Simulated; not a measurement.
# CaSe (001) on Al(100): work function and capacitance, part 2 of 4

How does CaSe (001) on Al(100) act as a gate dielectric or work-function layer?

Plane-wave DFT, LDA, built-in PAW.

So far, work function, upper face (eV): step 2 (the bare metal) 4.55.

## 3. Film on the metal, relaxed, 10 atoms, units 1

System of this step: 1 unit of CaSe (001) on Al(100). The cell holds 10 atoms: 8 Al, 1 Ca and 1 Se. Cell: a = 4.186 Å, b = 4.186 Å, c = 26.447 Å, α = 90.0°, β = 90.0°, γ = 90.0°. Regions: metal, 8 atoms (8 Al); film, 2 atoms (1 Ca and 1 Se). Vacuum lies along c.

The structure is relaxed first, because levels and dipoles at a surface follow the positions of the outer atoms.

Contents of input.yaml:

```yaml
crystal:
  lattice:
    - [4.18607214, 0.0, 0.0]
    - [0.0, 4.18607214, 0.0]
    - [0.0, 0.0, 26.4470008891]
  atoms:
    - { symbol: Al, position: [0.0, 0.5, 0.3403032366] }
    - { symbol: Al, position: [0.5, 0.0, 0.3403032366] }
    - { symbol: Al, position: [0.0, 0.0, 0.41487377] }
    - { symbol: Al, position: [0.5, 0.5, 0.41487377] }
    - { symbol: Al, position: [0.0, 0.5, 0.4894443034] }
    - { symbol: Al, position: [0.5, 0.0, 0.4894443034] }
    - { symbol: Al, position: [0.0, 0.0, 0.5640148368] }
    - { symbol: Al, position: [0.5, 0.5, 0.5640148368] }
    - { symbol: Ca, position: [0.5, 0.5, 0.6596967634] }
    - { symbol: Se, position: [0.0, 0.0, 0.6596967634] }
kpoints:
  mp_grid: { grid: [8, 8, 1] }
hamiltonian:
  xc: lda
scf:
  occupations: { method: fermi_dirac, width: 0.1 }
  convergence: { dr2_threshold: 1.0e-09 }
efield:
  axis: 3
  dipole_correction: true
  ramp_position: 0.97
  ramp_width: 0.06
relax:
  f_tol: 0.01
  max_steps: 90
  constraints: [{ sites: [0, 1, 2, 3] }]
output:
  write_potential: true
  write_density: true
  volumetric_format: npy
```

Started as:

```sh
$ dft run input.yaml --threads 4 --pin off --max-ram 12288MiB --backend cpu --events-out ev --progress --plain --runs-dir out
```

Numbers of over 12 decimals in the logs are rounded to 6 here.

The program printed:

```text
[...]
Crystal: 10 atoms, lattice volume = 463.436 Å³
Basis set: ecut = 420 eV, 8913 PW (Γ)
Bands: 35, of which v1, the nominal top of the filled ones, is band 25 counted from 1 (24 counted from 0)
Symmetry: 8 space group operations
[...]
k-points: 15 of 64
[...]
SCF iter   1: F=—  HF=-11259.364524 eV  |F-HF|=—  |Δ(HF+E_count)|=         —  Δρ=3.78e-3  dr2=2.33e0  ethr=1.77e-3  p=0.107 e·Å  D=4.17e-2 V/Å  ΔV_dip=-1.10 eV  dr2_dipole=1.06e0  V_vac-E_F(+/−)=3.08/4.18 eV  ⟨swp⟩=14.5  Hψ=3590  notcnv=0
[...]
SCF iter   9: F=-11259.277509 eV  HF=-11259.277509 eV  |F-HF|=2.09e-10  |Δ(HF+E_count)|=   2.05e-9  Δρ=1.43e-7  dr2=1.43e-10  ethr=2.00e-12  p=0.151 e·Å  D=5.90e-2 V/Å  ΔV_dip=-1.56 eV  dr2_dipole=2.22e-14  V_vac-E_F(+/−)=2.92/4.48 eV  ⟨swp⟩=8.7  Hψ=3115  notcnv=0
SCF 1 converged in 9 iterations: F = -11259.277509 eV  dr2 = 1.43e-10
[...]
relax step   1: F+E_penalty+E_count = -11259.27750909 eV  Δ(F+E_penalty+E_count) = +0.000e0 eV  max|allowed force component| = 3.000e0 eV/Å  Δτ_max = 0.0000 Å  (9 SCF iters, accepted)
[...]
SCF iter   9: F=-11259.742979 eV  HF=-11259.742979 eV  |F-HF|=1.64e-11  |Δ(HF+E_count)|=   2.50e-9  Δρ=1.24e-7  dr2=1.61e-10  ethr=2.00e-12  p=0.169 e·Å  D=6.60e-2 V/Å  ΔV_dip=-1.75 eV  dr2_dipole=1.33e-11  V_vac-E_F(+/−)=2.74/4.49 eV  ⟨swp⟩=8.1  Hψ=3044  notcnv=0
SCF 2 converged in 9 iterations: F = -11259.742979 eV  dr2 = 1.61e-10
relax step   2: F+E_penalty+E_count = -11259.74297927 eV  Δ(F+E_penalty+E_count) = -4.655e-1 eV  max|allowed force component| = 5.754e-1 eV/Å  Δτ_max = 0.1948 Å  (9 SCF iters, accepted)
[...]
SCF iter   8: F=-11259.820180 eV  HF=-11259.820180 eV  |F-HF|=1.82e-12  |Δ(HF+E_count)|=   1.46e-8  Δρ=3.07e-7  dr2=7.30e-10  ethr=2.00e-12  p=0.141 e·Å  D=5.52e-2 V/Å  ΔV_dip=-1.46 eV  dr2_dipole=5.05e-11  V_vac-E_F(+/−)=3.05/4.51 eV  ⟨swp⟩=7.7  Hψ=3561  notcnv=0
SCF 3 converged in 8 iterations: F = -11259.820180 eV  dr2 = 7.30e-10
relax step   3: F+E_penalty+E_count = -11259.82018047 eV  Δ(F+E_penalty+E_count) = -7.720e-2 eV  max|allowed force component| = 8.145e-2 eV/Å  Δτ_max = 0.1938 Å  (8 SCF iters, accepted)
[...]
relax step   4: F+E_penalty+E_count = -11259.82668798 eV  Δ(F+E_penalty+E_count) = -6.508e-3 eV  max|allowed force component| = 4.013e-2 eV/Å  Δτ_max = 0.0790 Å  (9 SCF iters, accepted)
SCF iter   1: F=—  HF=-11259.827645 eV  |F-HF|=—  |Δ(HF+E_count)|=         —  Δρ=4.27e-4  dr2=4.54e-3  ethr=7.10e-5  p=0.138 e·Å  D=5.40e-2 V/Å  ΔV_dip=-1.43 eV  dr2_dipole=7.74e-4  V_vac-E_F(+/−)=3.08/4.51 eV  ⟨swp⟩=3.0  Hψ=1268  notcnv=0
[...]
SCF iter   7: F=-11259.827091 eV  HF=-11259.827091 eV  |F-HF|=9.28e-10  |Δ(HF+E_count)|=   1.62e-8  Δρ=3.22e-7  dr2=7.42e-10  ethr=2.00e-12  p=0.135 e·Å  D=5.27e-2 V/Å  ΔV_dip=-1.39 eV  dr2_dipole=1.88e-13  V_vac-E_F(+/−)=3.12/4.51 eV  ⟨swp⟩=9.0  Hψ=3220  notcnv=0
SCF 5 converged in 7 iterations: F = -11259.827091 eV  dr2 = 7.42e-10
relax step   5: F+E_penalty+E_count = -11259.82709136 eV  Δ(F+E_penalty+E_count) = -4.034e-4 eV  max|allowed force component| = 5.130e-3 eV/Å  Δτ_max = 0.0249 Å  (7 SCF iters, accepted)
NSCF: frozen V_eff on 15 k-points
the search or the solves at the SCF's close seem to have found levels that the self-consistency loop had missed (the run counts 1). By its estimate they hold under 1e-12 electrons; where the run keeps them, the occupations were computed again with them
[...]
SCF converged after 7 iterations
Free energy (F): -11259.827091 eV
[...]
Internal energy: -11259.690544 eV  (E = F + TS)
E sigma→0 (E₀):  -11259.758818 eV
Entropy (-TS):   -0.136547 eV (-13.655 meV/atom)
Fermi energy:    0.915706 eV
Dipole field:    D = 0.052740 V/Å  (p = 0.135072 e·Å, saw-weighted, corrected)
Work function:   Φ+ = 3.1157 eV   Φ− = 4.5105 eV
[...]
--- Forces (eV/Å), atoms counted from 1 ---
  atom   1  Al    -0.00000000     0.00000000     0.02603783
  atom   2  Al     0.00000000     0.00000000     0.02603783
  atom   3  Al    -0.00000000     0.00000000     0.10618059
  atom   4  Al    -0.00000000     0.00000000    -0.15464385
  atom   5  Al    -0.00000000     0.00000000    -0.00203737
  atom   6  Al    -0.00000000     0.00000000    -0.00203737
  atom   7  Al     0.00000000     0.00000000     0.00231569
  atom   8  Al    -0.00000000     0.00000000    -0.00079527
  atom   9  Ca     0.00000000     0.00000000     0.00444573
  atom  10  Se    -0.00000000     0.00000000    -0.00513016
  max |Σ_I F_I| component: 3.74e-4 eV/Å
--- Band table (eV; the first three rows and the last of 15) ---
  k-point 0: bands = [... 21 lower, -0.3198, -0.3198, -0.3037, 0.7709, 0.8261, 1.6265, 1.6265, 1.6949, ... 6 higher]
  k-point 1: bands = [... 21 lower, -0.2089, -0.1817, 0.4117, 0.8231, 1.0894, 1.7388, 1.9982, 2.2612, ... 6 higher]
  k-point 2: bands = [... 21 lower, -0.1418, 0.1370, 0.1580, 1.2642, 1.5258, 2.0820, 2.5245, 2.6480, ... 6 higher]
  k-point 14: bands = [... 21 lower, -1.8147, -1.6258, -1.6258, -1.0206, 0.5798, 0.8404, 0.8404, 1.8425, ... 6 higher]
--- Relaxed structure (5 steps of the walk, 5 accepted, 0 SCFs on fresh bases) ---
  F+E_penalty+E_count = -11259.82709136 eV   max|allowed force component| = 5.130e-3 eV/Å
  atoms:
    - { symbol: Al, position: [0.0, 0.5, 0.3403032366] }
    - { symbol: Al, position: [0.5, 0.0, 0.3403032366] }
    - { symbol: Al, position: [0.0, 0.0, 0.414874] }
    - { symbol: Al, position: [0.5, 0.5, 0.414874] }
    - { symbol: Al, position: [0, 0.5, 0.488849] }
    - { symbol: Al, position: [0.5, 0.0, 0.488849] }
    - { symbol: Al, position: [0, 0.0, 0.573055] }
    - { symbol: Al, position: [0.5, 0.5, 0.555940] }
    - { symbol: Ca, position: [0.5, 0.5, 0.668193] }
    - { symbol: Se, position: [0, 0.0, 0.672909] }
```

Elapsed: 33 s, on 4 threads of Arm Neoverse V1, shared host; peak memory 0.76 GiB.

The steps of the relaxation:

```tsv
step	energy less that of the first step (eV)	largest force component (eV/Å)
1	0.0000	3.0004
2	-0.4655	0.5754
3	-0.5427	0.0815
4	-0.5492	0.0401
5	-0.5496	0.0051
```

Forces are held to the 8 operations that the run works with; a distortion that breaks them can't arise in this run.

The atoms that moved most (Å):

```tsv
atom	dx	dy	dz	length
Se10	0.000	0.000	0.349	0.349
Al7	0.000	0.000	0.239	0.239
Ca9	0.000	0.000	0.225	0.225
Al8	0.000	0.000	-0.214	0.214
Al5	0.000	0.000	-0.016	0.016
Al6	0.000	0.000	-0.016	0.016
```

This step gave:

| Item | Value |
| --- | --- |
| energy at zero smearing | -11259.7588 eV |
| work function, upper face | 3.116 eV |
| work function, lower face | 4.511 eV |
| dipole along the normal | 0.1351 e·Å |
| step between the vacuum levels | -1.395 eV |

Running mean over 1.972 and then 2.96 Å of the planar mean; the ramp of the sawtooth is left out. The electron's electrostatic potential energy less the Fermi level by z:

```tsv
z (Å)	electron's electrostatic potential energy less the Fermi level (eV)
3.5	4.51
4.0	4.51
4.5	4.50
5.0	4.48
5.5	4.41
6.0	4.18
6.5	3.62
7.0	2.65
7.5	1.36
8.0	-0.0553
8.5	-1.45
9.0	-2.69
9.5	-3.58
10.0	-4.08
10.5	-4.26
11.0	-4.31
11.5	-4.34
12.0	-4.34
12.5	-4.32
13.0	-4.26
13.5	-4.16
14.0	-3.94
14.5	-3.51
15.0	-3.02
15.5	-2.82
16.0	-3.01
16.5	-3.43
17.0	-3.78
17.5	-3.84
18.0	-3.45
18.5	-2.53
19.0	-1.15
19.5	0.409
20.0	1.75
20.5	2.59
21.0	2.95
21.5	3.07
22.0	3.10
22.5	3.11
23.0	3.11
```

The relaxation took 5 steps and lowered the energy by 0.55 eV; the largest force on the free atoms ends at 0.0051 eV/Å.

The work function is now 3.12 eV, -1.44 eV from the bare metal.

## 4. Atoms held, 10 atoms, units 1, field 0.1 V/Å

A sawtooth potential applies the field, turning back in the middle of the vacuum. With the dipole correction the typed value is the field outside the slab. The induced dipole is small, so the SCF threshold is tight.

Contents of input.yaml:

```yaml
crystal:
  lattice:
    - [4.18607214, 0.0, 0.0]
    - [0.0, 4.18607214, 0.0]
    - [0.0, 0.0, 26.4470008891]
  atoms:
    - { symbol: Al, position: [0.0, 0.5, 0.3403032366] }
    - { symbol: Al, position: [0.5, 0.0, 0.3403032366] }
    - { symbol: Al, position: [0.0, 0.0, 0.41487377] }
    - { symbol: Al, position: [0.5, 0.5, 0.41487377] }
    - { symbol: Al, position: [0.0, 0.5, 0.4888488488] }
    - { symbol: Al, position: [0.5, 0.0, 0.4888488488] }
    - { symbol: Al, position: [0.0, 0.0, 0.573054635] }
    - { symbol: Al, position: [0.5, 0.5, 0.5559400991] }
    - { symbol: Ca, position: [0.5, 0.5, 0.6681928763] }
    - { symbol: Se, position: [0.0, 0.0, 0.6729087363] }
kpoints:
  mp_grid: { grid: [8, 8, 1] }
hamiltonian:
  xc: lda
scf:
  occupations: { method: fermi_dirac, width: 0.1 }
  convergence: { dr2_threshold: 1.0e-10 }
efield:
  axis: 3
  dipole_correction: true
  ramp_position: 0.97
  ramp_width: 0.06
  amplitude: 0.1
output:
  write_potential: true
  write_density: true
  volumetric_format: npy
```

The program printed:

```text
[...]
Crystal: 10 atoms, lattice volume = 463.436 Å³
Basis set: ecut = 420 eV, 8913 PW (Γ)
Bands: 35, of which v1, the nominal top of the filled ones, is band 25 counted from 1 (24 counted from 0)
Symmetry: 8 space group operations
[...]
k-points: 15 of 64
[...]
SCF iter   1: F=—  HF=-11261.352997 eV  |F-HF|=—  |Δ(HF+E_count)|=         —  Δρ=1.63e-2  dr2=9.08e0  ethr=3.10e-3  p=0.115 e·Å  D=4.51e-2 V/Å  ΔV_dip=-1.19 eV  dr2_dipole=7.89e-3  V_vac-E_F(+/−)=7.14/5.91 eV  ⟨swp⟩=15.7  Hψ=3747  notcnv=0  defer=1
[...]
SCF iter  11: F=-11259.846401 eV  HF=-11259.846401 eV  |F-HF|=9.46e-11  |Δ(HF+E_count)|=  7.48e-10  Δρ=9.83e-8  dr2=5.85e-11  ethr=1.00e-12  p=0.251 e·Å  D=9.80e-2 V/Å  ΔV_dip=-2.59 eV  dr2_dipole=5.56e-14  V_vac-E_F(+/−)=3.68/3.86 eV  ⟨swp⟩=11.5  Hψ=2175  notcnv=0
SCF 1 converged in 11 iterations: F = -11259.846401 eV  dr2 = 5.85e-11
[...]
SCF converged after 11 iterations
Free energy (F): -11259.846401 eV
[...]
Internal energy: -11259.709625 eV  (E = F + TS)
E sigma→0 (E₀):  -11259.778013 eV
Entropy (-TS):   -0.136775 eV (-13.678 meV/atom)
Fermi energy:    0.918227 eV
Dipole field:    D = 0.098028 V/Å  (p = 0.251062 e·Å, saw-weighted, corrected)
Work function:   not extracted (applied field tilts the vacuum); planar V_es + V_field profile in the machine report
[...]
--- Band table (eV; the first three rows and the last of 15) ---
  k-point 0: bands = [... 21 lower, -0.3170, -0.3170, -0.2981, 0.7732, 0.8292, 1.6295, 1.6295, 1.7091, ... 6 higher]
  k-point 1: bands = [... 21 lower, -0.2063, -0.1779, 0.4162, 0.8255, 1.0919, 1.7417, 2.0128, 2.2702, ... 6 higher]
  k-point 2: bands = [... 21 lower, -0.1394, 0.1394, 0.1601, 1.2663, 1.5337, 2.0849, 2.5508, 2.6504, ... 6 higher]
  k-point 14: bands = [... 21 lower, -1.8125, -1.6227, -1.6227, -1.0133, 0.5825, 0.8433, 0.8433, 1.8448, ... 6 higher]
```

Run time: 12 s. Hardware: 4 threads; peak memory 0.8 GiB; 47 s of CPU time.

Reading the cycles: dr2 is the Hartree energy of the density residual (eV), the measure of convergence; HF is the Harris–Foulkes estimate of the energy, which meets the free energy F at convergence.

Numbers from this step:

```
energy at zero smearing : -11259.7780 eV
dipole along the normal : 0.2511 e·Å
```

The dipole is 0.251 e·Å.

## 5. Single point, 10 atoms, units 1, field -0.1 V/Å

input.yaml: that of step 4 with these lines changed.

```diff
@@ -28,3 +28,3 @@
   ramp_width: 0.06
-  amplitude: 0.1
+  amplitude: -0.1
 output:
```

The program printed:

```text
[...]
Crystal: 10 atoms, lattice volume = 463.436 Å³
Basis set: ecut = 420 eV, 8913 PW (Γ)
Bands: 35, of which v1, the nominal top of the filled ones, is band 25 counted from 1 (24 counted from 0)
Symmetry: 8 space group operations
[...]
k-points: 15 of 64
[...]
SCF iter   1: F=—  HF=-11261.351791 eV  |F-HF|=—  |Δ(HF+E_count)|=         —  Δρ=1.64e-2  dr2=9.32e0  ethr=3.10e-3  p=-0.116 e·Å  D=-4.51e-2 V/Å  ΔV_dip=1.19 eV  dr2_dipole=3.74e-3  V_vac-E_F(+/−)=5.95/7.19 eV  ⟨swp⟩=14.3  Hψ=3692  notcnv=0
[...]
SCF iter  11: F=-11259.819399 eV  HF=-11259.819399 eV  |F-HF|=6.91e-11  |Δ(HF+E_count)|=  8.53e-10  Δρ=1.06e-7  dr2=7.17e-11  ethr=1.00e-12  p=0.019 e·Å  D=7.31e-3 V/Å  ΔV_dip=-0.19 eV  dr2_dipole=7.23e-14  V_vac-E_F(+/−)=2.49/5.11 eV  ⟨swp⟩=14.6  Hψ=2438  notcnv=0
SCF 1 converged in 11 iterations: F = -11259.819399 eV  dr2 = 7.17e-11
[...]
SCF converged after 11 iterations
Free energy (F): -11259.819399 eV
[...]
Internal energy: -11259.683064 eV  (E = F + TS)
E sigma→0 (E₀):  -11259.751231 eV
Entropy (-TS):   -0.136335 eV (-13.633 meV/atom)
Fermi energy:    0.910860 eV
Dipole field:    D = 0.007306 V/Å  (p = 0.018712 e·Å, saw-weighted, corrected)
Work function:   not extracted (applied field tilts the vacuum); planar V_es + V_field profile in the machine report
[...]
--- Band table (eV; the first three rows and the last of 15) ---
  k-point 0: bands = [... 21 lower, -0.3250, -0.3250, -0.3116, 0.7662, 0.8206, 1.6213, 1.6213, 1.6790, ... 6 higher]
  k-point 1: bands = [... 21 lower, -0.2139, -0.1877, 0.4049, 0.8183, 1.0846, 1.7335, 1.9816, 2.2422, ... 6 higher]
  k-point 2: bands = [... 21 lower, -0.1465, 0.1322, 0.1536, 1.2597, 1.5146, 2.0768, 2.4909, 2.6433, ... 6 higher]
  k-point 14: bands = [... 21 lower, -1.8192, -1.6310, -1.6310, -1.0300, 0.5748, 0.8354, 0.8354, 1.8379, ... 6 higher]
```

Wall time 12 s (4 threads); peak memory 0.8 GiB.

This step gave:

```
energy at zero smearing : -11259.7512 eV
dipole along the normal : 0.01871 e·Å
```

The dipole is 0.0187 e·Å.

[end of part 2 of 4]

[Logs are printed without paths, hosts, clocks, repeated set-up lines and the standing remarks that a program may print on its own settings, such as how far it seeks lower states.]

[Hosts, paths, dates, database ids (printed as entryN), source tags and the programs' standing remarks are cut or masked in the printed files.]

[Maps of the electrostatic potential energy from the program leave out the sawtooth potential of an applied field or a dipole correction, so their vacuum need not be flat; planar profiles and work functions include it.]
